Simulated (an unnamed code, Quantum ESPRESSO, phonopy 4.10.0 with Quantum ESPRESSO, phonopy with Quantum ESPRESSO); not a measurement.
**RbBaIF2 (P4/mmm): converging finite-displacement phonons**

Wanted: convergence of finite-displacement phonons of RbBaIF2 (P4/mmm).

Program: Quantum ESPRESSO 7.5. Level of theory: DFT PBE, scalar-relativistic, plane waves, JTH PAW pseudopotentials (first level). Results are calculated unless marked as measured.

The structure was built from a prototype and need not be the compound's stable phase.

**1. The starting structure**

The structure is tetragonal, space group P4/mmm (No. 123). Conventional cell: a = 5.762 Å, b = 5.762 Å, c = 5.762 Å, α = 90.00°, β = 90.00°, γ = 90.00°. Nearest to Rb lie 8 F at 4.07 Å and 4 I at 4.07 Å. Ba has 4 F at 2.88 Å and 2 I at 2.88 Å nearest. F has 2 Ba at 2.88 Å nearest. I has 2 Ba at 2.88 Å and 4 Rb at 4.07 Å nearest. Farther neighbours and most contacts between anions are not listed.

**2. A probe with smearing**

A cheap run with smearing and empty bands tells whether the crystal has a gap, which sets the smearing width and the k meshes later on.

This step: DFT PBE, scalar-relativistic, plane waves, PAW; PAW set soft_1 (unnamed code).

Input file input.yaml:

```yaml
crystal:
  lattice:
    - [5.7618, 0.0, 0.0]
    - [0.0, 5.7618, 0.0]
    - [0.0, 0.0, 5.7618]
  atoms:
    - { symbol: Rb, position: [0.0, 0.0, 0.0] }
    - { symbol: Ba, position: [0.5, 0.5, 0.5] }
    - { symbol: F, position: [0.5, 0.0, 0.5] }
    - { symbol: F, position: [0.0, 0.5, 0.5] }
    - { symbol: I, position: [0.5, 0.5, 0.0] }
kpoints:
  mp_grid: { grid: [4, 4, 4] }
hamiltonian:
  xc: pbe
  pseudopotentials: { kind: paw, paw: { folder: soft_1 } }
scf:
  occupations: { method: gaussian, width: 0.1 }
output:
  forces: true
  stress: true
  eigenvalues: true
```

Run with:

```
> dft run input.yaml --threads 2 --pin off --max-ram 5120MiB --backend cpu --events-out ev --progress --plain --runs-dir out
```

Numbers of over 12 decimals in the logs are rounded to 6 here.

Output:

```text
Engine: dft, aarch64-unknown-linux-gnu
Pseudopotentials: kind: paw
Pseudopotential: Rb, paw, valence charge 9, recommended cutoff 420 eV (normal), soft_1/Rb.paw
Pseudopotential: Ba, paw, valence charge 10, recommended cutoff 420 eV (normal), soft_1/Ba.paw
Pseudopotential: F, paw, valence charge 7, recommended cutoff 420 eV (normal), soft_1/F.paw
Pseudopotential: I, paw, valence charge 17, recommended cutoff 420 eV (normal), soft_1/I.paw
Functional definition: PBE
  parameter kappa = 0.804
  parameter beta = 0.066725
  exchange = pbe_x(kappa = kappa, mu = beta*pi^2/3)
  correlation = pbe_c(beta = beta)
Crystal: 5 atoms, lattice volume = 191.282 Å³
Basis set: ecut = 420 eV, 3743 PW (Γ), exchange–correlation on 80×80×80 points (8 copies of the dense FFT grid, shifted against one another)
Bands: 30, of which v1, the nominal top of the filled ones, is band 25 counted from 1 (24 counted from 0)
[...]
Σ components = -18352.696305   (vs F -18352.696305, Δ=0.00e0)
--- Forces (eV/Å), atoms counted from 1 ---
  atom   1  Rb     0.00000000     0.00000000     0.00000000
  atom   2  Ba     0.00000000     0.00000000     0.00000000
  atom   3  F      0.00000000    -0.00000000     0.00000000
  atom   4  F      0.00000000     0.00000000     0.00000000
  atom   5  I      0.00000000     0.00000000     0.00000000
  max |Σ_I F_I| component: 8.56e-29 eV/Å
--- Stress (GPa, compression-positive) ---
       -4.355485       0.000000       0.000000
        0.000000      -4.355485       0.000000
        0.000000       0.000000      15.366933
  P = ⅓ Tr σ = 2.2187 GPa (22.187 kbar)
--- Band table (eV; the first three rows and the last of 18) ---
  k-point 0: bands = [... 21 lower, 1.0385, 1.0558, 1.0558, 2.2691, 5.2425, 6.6428, 6.6428, 6.9904]
  k-point 1: bands = [... 21 lower, 1.0186, 1.0354, 1.0456, 1.0456, 5.6135, 7.2268, 7.3846, 7.3846]
  k-point 2: bands = [... 21 lower, 0.9755, 0.9991, 1.0422, 1.0422, 6.3330, 6.9857, 7.5528, 8.2858]
  k-point 17: bands = [... 21 lower, 0.7635, 1.1808, 1.3023, 1.3023, 7.1050, 7.8714, 7.8714, 7.9959]
[key lines of the parts left out:]
SCF converged after 10 iterations
Free energy (F): -18352.696305 eV
Fermi energy:    3.757437 eV
```

Run time: 3.6 s. Hardware: 2 threads of Arm Neoverse V2, shared host; peak memory 0.46 GiB.

Worked out from the results:

- pressure: 2.219 GPa
- gap on the k-mesh: 2.973 eV
- volume per atom: 38.26 Å³

A gap of 3.0 eV opens on this mesh, so the crystal is taken as an insulator; the start stands at 2.2 GPa.

**3. Relaxing the cell, Quantum ESPRESSO PBE**

A level has its own equilibrium cell, which is sought here. Plane waves with JTH PAW potentials: the basis doesn't move with the atoms and converges with the cutoff.

This step: DFT PBE, scalar-relativistic, plane waves, JTH PAW pseudopotentials (Quantum ESPRESSO 7.5).

Input file relax.py:

```python
import os
import numpy as np
from ase.io import read, write
from ase.calculators.espresso import Espresso, EspressoProfile
from ase.constraints import FixSymmetry
from ase.optimize import BFGS
from ase.filters import FrechetCellFilter

def calculator(label):
    return Espresso(profile=EspressoProfile(command='mpirun -n 2 pw.x -nk 2', pseudo_dir=os.path.abspath('pseudo')), directory=label,
                    pseudopotentials={'Rb': 'Rb.upf', 'Ba': 'Ba.upf', 'F': 'F.upf', 'I': 'I.upf'}, kpts=(4, 4, 4),
                    input_data=dict(ecutwfc=88.0, ecutrho=440.0, occupations='smearing', smearing='gaussian', degauss=0.002, conv_thr=1e-10,
                                    mixing_beta=0.7, electron_maxstep=200, tprnfor=True, tstress=True))

atoms = read('POSCAR')
atoms.set_constraint(FixSymmetry(atoms, symprec=1e-3))
atoms.calc = calculator('relax')
opt = BFGS(FrechetCellFilter(atoms), trajectory='relax.traj')
if not opt.run(fmax=0.002, steps=80):
    raise RuntimeError('relaxation not converged')
print('cell', atoms.cell.cellpar().round(4), 'volume per atom', round(atoms.get_volume() / len(atoms), 4))
```

Input file POSCAR:

```
Rb Ba F  I 
 1.0000000000000000
     5.7618000000000000    0.0000000000000000    0.0000000000000000
     0.0000000000000000    5.7618000000000000    0.0000000000000000
     0.0000000000000000    0.0000000000000000    5.7618000000000000
 Rb  Ba  F   I  
   1   1   2   1
Direct
  0.0000000000000000  0.0000000000000000  0.0000000000000000
  0.5000000000000000  0.5000000000000000  0.5000000000000000
  0.5000000000000000  0.0000000000000000  0.5000000000000000
  0.0000000000000000  0.5000000000000000  0.5000000000000000
  0.5000000000000000  0.5000000000000000  0.0000000000000000
```

Run with:

```
> python relax.py
```

Output:

```text

```

The run was cut off at its time limit.

No relaxed cell came of it, so the runs below take the starting cell.

**4. Displaced cells, cutoff 20 Ry**

At the zone centre all cells move alike, so single atoms of the unit cell are moved, by 0.02 Å along the few directions that symmetry leaves unlike. No relaxation ended before, so this is the starting cell.

Input file forces.py:

```python
import os
import numpy as np
from ase.io import read, write
from ase.calculators.espresso import Espresso, EspressoProfile
from glob import glob

def calculator(label):
    return Espresso(profile=EspressoProfile(command='mpirun -n 2 pw.x -nk 2', pseudo_dir=os.path.abspath('pseudo')), directory=label,
                    pseudopotentials={'Rb': 'Rb.upf', 'Ba': 'Ba.upf', 'F': 'F.upf', 'I': 'I.upf'}, kpts=(4, 4, 4),
                    input_data=dict(ecutwfc=20.0, ecutrho=100.0, occupations='smearing', smearing='gaussian', degauss=0.002, conv_thr=1e-10,
                                    mixing_beta=0.7, electron_maxstep=200, tprnfor=True, tstress=False))

forces = []
for name in sorted(glob('POSCAR-*')):
    atoms = read(name, format='vasp')
    atoms.calc = calculator(name.replace('POSCAR', 'disp'))
    forces.append(atoms.get_forces())
    print(name, 'energy', round(atoms.get_potential_energy(), 6), 'eV  largest force', round(float(abs(forces[-1]).max()), 5), 'eV/A', flush=True)
np.save('forces.npy', np.array(forces))
```

POSCAR is that of step 3.

Input file displace.py:

```python
import phonopy
from phonopy.interface.calculator import read_crystal_structure, write_supercells_with_displacements

cell, info = read_crystal_structure('POSCAR', interface_mode='vasp')
ph = phonopy.Phonopy(cell, supercell_matrix=[1, 1, 1], primitive_matrix='P')
ph.generate_displacements(distance=0.02)
write_supercells_with_displacements('vasp', ph.supercell, ph.supercells_with_displacements)
ph.save('phonopy_disp.yaml')
print(len(ph.supercells_with_displacements), 'displaced supercells of', len(ph.supercell), 'atoms')
```

Run with:

```
> python displace.py
> python forces.py
```

Output:

```text
POSCAR-001 energy -15961.492909 eV  largest force 0.00768 eV/A
POSCAR-002 energy -15961.490914 eV  largest force 0.32312 eV/A
POSCAR-003 energy -15961.492851 eV  largest force 0.01524 eV/A
POSCAR-004 energy -15961.490928 eV  largest force 0.30651 eV/A
```

The largest force components lie between 0.0077 and 0.32 eV/Å.

**5. From forces to phonons, cutoff 20 Ry**

Forces over shifts give the constants, symmetry fills in the rest, and the drift of the forces is removed so that the acoustic modes vanish at Γ.

Input file phonons.py:

```python
import numpy as np
import phonopy

ph = phonopy.load('phonopy_disp.yaml', produce_fc=False, is_nac=False)
f = np.load('forces.npy')
ph.forces = f - f.mean(axis=1, keepdims=True)
ph.produce_force_constants()
ph.symmetrize_force_constants()
ph.run_qpoints([[0, 0, 0]])
print('THz', np.round(ph.qpoints.frequencies[0], 3))
ph.set_irreps([0, 0, 0], degeneracy_tolerance=0.05)
ph.show_irreps()
```

Run with:

```
> python phonons.py
```

Output:

```text
THz [-3.871 -3.871 -2.571 -2.571 -1.835 -0.921 -0.921 -0.    -0.    -0.
  0.531  3.225  3.391  3.391  8.965]

-------------------------------
  Irreducible representations
-------------------------------
q-point: [0. 0. 0.]
Point group: 4/mmm
Point group at q-point: 4/mmm

Original rotation matrices:

     1         2         3         4         5         6
 --------  --------  --------  --------  --------  --------
  1  0  0  -1  0  0   0 -1  0   0  1  0  -1  0  0   1  0  0
  0  1  0   0 -1  0   1  0  0  -1  0  0   0 -1  0   0  1  0
  0  0  1   0  0 -1   0  0  1   0  0 -1   0  0  1   0  0 -1

     7         8         9        10        11        12
 --------  --------  --------  --------  --------  --------
  0  1  0   0 -1  0   1  0  0  -1  0  0   0 -1  0   0  1  0
 -1  0  0   1  0  0   0 -1  0   0  1  0  -1  0  0   1  0  0
  0  0  1   0  0 -1   0  0 -1   0  0  1   0  0 -1   0  0  1

    13        14        15        16
 --------  --------  --------  --------
 -1  0  0   1  0  0   0  1  0   0 -1  0
  0  1  0   0 -1  0   1  0  0  -1  0  0
  0  0 -1   0  0  1   0  0 -1   0  0  1

Transformation matrix:

 1.000  0.000  0.000
 0.000  1.000  0.000
 0.000  0.000  1.000

Rotation matrices after transformation matrix:

     E         i        C4        S4        C2        sgh
 --------  --------  --------  --------  --------  --------
  1  0  0  -1  0  0   0 -1  0   0  1  0  -1  0  0   1  0  0
  0  1  0   0 -1  0   1  0  0  -1  0  0   0 -1  0   0  1  0
  0  0  1   0  0 -1   0  0  1   0  0 -1   0  0  1   0  0 -1

    C4        S4        C2'       sgv      C2''       sgd
 --------  --------  --------  --------  --------  --------
  0  1  0   0 -1  0   1  0  0  -1  0  0   0 -1  0   0  1  0
 -1  0  0   1  0  0   0 -1  0   0  1  0  -1  0  0   1  0  0
  0  0  1   0  0 -1   0  0 -1   0  0  1   0  0 -1   0  0  1

    C2'       sgv      C2''       sgd
 --------  --------  --------  --------
 -1  0  0   1  0  0   0  1  0   0 -1  0
  0  1  0   0 -1  0   1  0  0  -1  0  0
  0  0 -1   0  0  1   0  0 -1   0  0  1

Character table:

  1 (  -3.871): Eu
    ( 2,   0.0) ( 2, 180.0) ( 0,   0.0) ( 0,   0.0) ( 2, 180.0) ( 2,   0.0)
    ( 0,   0.0) ( 0,   0.0) ( 0,   0.0) ( 0,   0.0) ( 0,   0.0) ( 0,   0.0)
    ( 0,   0.0) ( 0,   0.0) ( 0,   0.0) ( 0,   0.0)

  3 (  -2.571): Eu
    ( 2,   0.0) ( 2, 180.0) ( 0,   0.0) ( 0,   0.0) ( 2, 180.0) ( 2,   0.0)
    ( 0,   0.0) ( 0,   0.0) ( 0,   0.0) ( 0,   0.0) ( 0,   0.0) ( 0,   0.0)
    ( 0,   0.0) ( 0,   0.0) ( 0,   0.0) ( 0,   0.0)

  5 (  -1.835): A2u
    ( 1,   0.0) ( 1, 180.0) ( 1,   0.0) ( 1, 180.0) ( 1,   0.0) ( 1, 180.0)
    ( 1,   0.0) ( 1, 180.0) ( 1, 180.0) ( 1,   0.0) ( 1, 180.0) ( 1,   0.0)
    ( 1, 180.0) ( 1,   0.0) ( 1, 180.0) ( 1,   0.0)

  6 (  -0.921): Eu
    ( 2,   0.0) ( 2, 180.0) ( 0,   0.0) ( 0,   0.0) ( 2, 180.0) ( 2,   0.0)
    ( 0,   0.0) ( 0,   0.0) ( 0,   0.0) ( 0,   0.0) ( 0,   0.0) ( 0,   0.0)
    ( 0,   0.0) ( 0,   0.0) ( 0,   0.0) ( 0,   0.0)

  8 (  -0.000): Not found. Try adjusting tolerance value in IRREPS.
    ( 3,   0.0) ( 3, 180.0) ( 1,   0.0) ( 1, 180.0) ( 1, 180.0) ( 1,   0.0)
    ( 1,   0.0) ( 1, 180.0) ( 1, 180.0) ( 1,   0.0) ( 1, 180.0) ( 1,   0.0)
    ( 1, 180.0) ( 1,   0.0) ( 1, 180.0) ( 1,   0.0)

 11 (   0.531): B2u
    ( 1,   0.0) ( 1, 180.0) ( 1, 180.0) ( 1,   0.0) ( 1,   0.0) ( 1, 180.0)
    ( 1, 180.0) ( 1,   0.0) ( 1, 180.0) ( 1,   0.0) ( 1,   0.0) ( 1, 180.0)
    ( 1, 180.0) ( 1,   0.0) ( 1,   0.0) ( 1, 180.0)

 12 (   3.225): A2u
    ( 1,   0.0) ( 1, 180.0) ( 1,   0.0) ( 1, 180.0) ( 1,   0.0) ( 1, 180.0)
    ( 1,   0.0) ( 1, 180.0) ( 1, 180.0) ( 1,   0.0) ( 1, 180.0) ( 1,   0.0)
    ( 1, 180.0) ( 1,   0.0) ( 1, 180.0) ( 1,   0.0)

 13 (   3.391): Eu
    ( 2,   0.0) ( 2, 180.0) ( 0,   0.0) ( 0,   0.0) ( 2, 180.0) ( 2,   0.0)
    ( 0,   0.0) ( 0,   0.0) ( 0,   0.0) ( 0,   0.0) ( 0,   0.0) ( 0,   0.0)
    ( 0,   0.0) ( 0,   0.0) ( 0,   0.0) ( 0,   0.0)

 15 (   8.965): A2u
    ( 1,   0.0) ( 1, 180.0) ( 1,   0.0) ( 1, 180.0) ( 1,   0.0) ( 1, 180.0)
    ( 1,   0.0) ( 1, 180.0) ( 1, 180.0) ( 1,   0.0) ( 1, 180.0) ( 1,   0.0)
    ( 1, 180.0) ( 1,   0.0) ( 1, 180.0) ( 1,   0.0)
```

Numbers from this step:

```yaml
highest_optical_zone_centre_mode_no_lo_to_term: 299.0 cm⁻¹
lowest_optical_zone_centre_mode: -129.1 cm⁻¹
```

No LO-TO term; unit eigenvectors of the mass-weighted matrix. The modes at Γ (shares of kinetic energy by element, %) (negative means imaginary):

| mode | frequency (cm⁻¹) | Rb % | Ba % | F % | I % |
| --- | --- | --- | --- | --- | --- |
| 1 | -129.1 | 0 | 43 | 41 | 16 |
| 2 | -129.1 | 0 | 43 | 41 | 16 |
| 3 | -85.8 | 2 | 8 | 56 | 34 |
| 4 | -85.8 | 2 | 8 | 56 | 34 |
| 5 | -61.2 | 70 | 5 | 21 | 4 |
| 6 | -30.7 | 71 | 4 | 8 | 17 |
| 7 | -30.7 | 71 | 4 | 8 | 17 |
| 8 | 0.0 | 22 | 35 | 10 | 33 |
| 9 | 0.0 | 22 | 35 | 10 | 33 |
| 10 | 0.0 | 22 | 35 | 10 | 33 |
| 11 | 17.7 | 0 | 0 | 100 | 0 |
| 12 | 107.6 | 8 | 10 | 69 | 13 |
| 13 | 113.1 | 5 | 10 | 85 | 0 |
| 14 | 113.1 | 5 | 10 | 85 | 0 |
| 15 | 299.0 | 0 | 49 | 0 | 50 |

Displacements in mode 1 (-129.1 cm⁻¹), the largest set to 1:
```
Rb1  0.00  0.00  0.00
Ba2  0.38  0.01  0.00
F3  -0.14 -0.02  0.00
F4  -1.00  0.00  0.00
I5  -0.25 -0.01  0.00
```

Displacements in mode 3 (-85.8 cm⁻¹), the largest set to 1:
```
Rb1 -0.11  0.00  0.00
Ba2  0.18  0.00  0.00
F3   0.73  0.00  0.00
F4   1.00  0.00  0.00
I5  -0.37  0.00  0.00
```

The lowest optical mode at Γ is imaginary, 129i cm⁻¹.

**6. Forces on displaced atoms, cutoff 30 Ry**

The cutoff sets the plane-wave basis or, with atomic orbitals, the real-space grid on which the energy ripples as atoms move; second derivatives magnify both errors, so it is scanned. No relaxation ended before, so this is the starting cell.

forces.py, as its differences from that of step 4:

```diff
@@ -9,3 +9,3 @@
                     pseudopotentials={'Rb': 'Rb.upf', 'Ba': 'Ba.upf', 'F': 'F.upf', 'I': 'I.upf'}, kpts=(4, 4, 4),
-                    input_data=dict(ecutwfc=20.0, ecutrho=100.0, occupations='smearing', smearing='gaussian', degauss=0.002, conv_thr=1e-10,
+                    input_data=dict(ecutwfc=30.0, ecutrho=150.0, occupations='smearing', smearing='gaussian', degauss=0.002, conv_thr=1e-10,
                                     mixing_beta=0.7, electron_maxstep=200, tprnfor=True, tstress=False))
```

POSCAR is that of step 4.

displace.py is that of step 4.

Run with:

```
> python displace.py
> python forces.py
```

Output:

```text
POSCAR-001 energy -15975.720931 eV  largest force 0.00586 eV/A
POSCAR-002 energy -15975.718885 eV  largest force 0.32519 eV/A
POSCAR-003 energy -15975.720879 eV  largest force 0.01379 eV/A
POSCAR-004 energy -15975.719005 eV  largest force 0.30671 eV/A
```

The largest force components lie between 0.0059 and 0.33 eV/Å.

**7. Force constants by phonopy, cutoff 30 Ry**

phonons.py is that of step 5.

Run with:

```
> python phonons.py
```

Output:

```text
THz [-3.602 -3.602 -2.02  -2.02  -1.508 -0.498 -0.498 -0.    -0.     0.
  1.962  3.322  3.322  3.428  8.975]

-------------------------------
  Irreducible representations
-------------------------------
q-point: [0. 0. 0.]
Point group: 4/mmm
Point group at q-point: 4/mmm

Original rotation matrices:

     1         2         3         4         5         6
 --------  --------  --------  --------  --------  --------
  1  0  0  -1  0  0   0 -1  0   0  1  0  -1  0  0   1  0  0
  0  1  0   0 -1  0   1  0  0  -1  0  0   0 -1  0   0  1  0
  0  0  1   0  0 -1   0  0  1   0  0 -1   0  0  1   0  0 -1

     7         8         9        10        11        12
 --------  --------  --------  --------  --------  --------
[...]
13        14        15        16
 --------  --------  --------  --------
 -1  0  0   1  0  0   0  1  0   0 -1  0
  0  1  0   0 -1  0   1  0  0  -1  0  0
  0  0 -1   0  0  1   0  0 -1   0  0  1

Transformation matrix:

 1.000  0.000  0.000
 0.000  1.000  0.000
 0.000  0.000  1.000

Rotation matrices after transformation matrix:

[...]
0  0  1   0  0 -1   0  0 -1   0  0  1   0  0 -1   0  0  1

    C2'       sgv      C2''       sgd
 --------  --------  --------  --------
 -1  0  0   1  0  0   0  1  0   0 -1  0
  0  1  0   0 -1  0   1  0  0  -1  0  0
  0  0 -1   0  0  1   0  0 -1   0  0  1

Character table:

  1 (  -3.602): Eu
    ( 2,   0.0) ( 2, 180.0) ( 0,   0.0) ( 0,   0.0) ( 2, 180.0) ( 2,   0.0)
    ( 0,   0.0) ( 0,   0.0) ( 0,   0.0) ( 0,   0.0) ( 0,   0.0) ( 0,   0.0)
    ( 0,   0.0) ( 0,   0.0) ( 0,   0.0) ( 0,   0.0)

  3 (  -2.020): Eu
    ( 2,   0.0) ( 2, 180.0) ( 0,   0.0) ( 0,   0.0) ( 2, 180.0) ( 2,   0.0)
[...]
( 0,   0.0) ( 0,   0.0) ( 0,   0.0) ( 0,   0.0)

  5 (  -1.508): A2u
[...]
( 1, 180.0) ( 1,   0.0) ( 1, 180.0) ( 1,   0.0)

  6 (  -0.498): Eu
[...]
8 (  -0.000): Not found. Try adjusting tolerance value in IRREPS.
[...]
11 (   1.962): B2u
[...]
12 (   3.322): Eu
[...]
14 (   3.428): A2u
[...]
( 1, 180.0) ( 1,   0.0) ( 1, 180.0) ( 1,   0.0)

 15 (   8.975): A2u
    ( 1,   0.0) ( 1, 180.0) ( 1,   0.0) ( 1, 180.0) ( 1,   0.0) ( 1, 180.0)
    ( 1,   0.0) ( 1, 180.0) ( 1, 180.0) ( 1,   0.0) ( 1, 180.0) ( 1,   0.0)
    ( 1, 180.0) ( 1,   0.0) ( 1, 180.0) ( 1,   0.0)
```

The highest optical mode goes from 299.0 cm⁻¹ in the first run to 299.4 cm⁻¹ in the same cell.

**8. Side by side: Quantum ESPRESSO PBE JTH PAW 20 and Quantum ESPRESSO PBE JTH PAW 30**

Modes are matched by rank at each shared wavevector, so modes of unlike symmetry can be paired where their order differs.

Numbers from this step:

| Quantity | Value |
| --- | --- |
| root-mean-square difference | 17.44 cm⁻¹ |
| largest difference | 47.73 cm⁻¹ |

Mode numbers are those of the first run; the acoustic modes at Γ are left out. Frequencies side by side, by row:

| q (reciprocal lattice) | mode | Quantum ESPRESSO PBE JTH PAW 20 (cm⁻¹) | Quantum ESPRESSO PBE JTH PAW 30 (cm⁻¹) |
| --- | --- | --- | --- |
| 0 0 0 | 1 | -129.1 | -120.2 |
| 0 0 0 | 2 | -129.1 | -120.2 |
| 0 0 0 | 3 | -85.77 | -67.38 |
| 0 0 0 | 4 | -85.77 | -67.38 |
| 0 0 0 | 5 | -61.19 | -50.3 |
| 0 0 0 | 6 | -30.74 | -16.6 |
| 0 0 0 | 7 | -30.74 | -16.6 |
| 0 0 0 | 11 | 17.7 | 65.43 |
| 0 0 0 | 12 | 107.6 | 110.8 |
| 0 0 0 | 13 | 113.1 | 110.8 |
| 0 0 0 | 14 | 113.1 | 114.3 |
| 0 0 0 | 15 | 299 | 299.4 |

The largest difference on the solved modes is 47.7 cm⁻¹, 16 % of the first level's highest frequency, between 18 and 65 cm⁻¹ as paired by rank.

**9. Displaced cells, cutoff 40 Ry**

No relaxation ended before, so this is the starting cell.

forces.py, as its differences from that of step 6:

```diff
@@ -9,3 +9,3 @@
                     pseudopotentials={'Rb': 'Rb.upf', 'Ba': 'Ba.upf', 'F': 'F.upf', 'I': 'I.upf'}, kpts=(4, 4, 4),
-                    input_data=dict(ecutwfc=30.0, ecutrho=150.0, occupations='smearing', smearing='gaussian', degauss=0.002, conv_thr=1e-10,
+                    input_data=dict(ecutwfc=40.0, ecutrho=200.0, occupations='smearing', smearing='gaussian', degauss=0.002, conv_thr=1e-10,
                                     mixing_beta=0.7, electron_maxstep=200, tprnfor=True, tstress=False))
```

POSCAR is that of step 6.

displace.py is that of step 6.

Run with:

```
> python displace.py
> python forces.py
```

Output:

```text
POSCAR-001 energy -15976.576506 eV  largest force 0.00749 eV/A
POSCAR-002 energy -15976.574435 eV  largest force 0.32482 eV/A
POSCAR-003 energy -15976.576433 eV  largest force 0.01378 eV/A
POSCAR-004 energy -15976.574531 eV  largest force 0.30666 eV/A
```

The largest force components lie between 0.0075 and 0.32 eV/Å.

(Part 1 of 2 ends here.)

[Host names and launcher messages were left out of these logs when they were recorded.]

[Logs are printed without paths, hosts, clocks, repeated set-up lines and the standing remarks that a program may print on its own settings, such as how far it seeks lower states.]

[Hosts, paths, dates, database ids (printed as entryN), source tags and the programs' standing remarks are cut or masked in the printed files.]
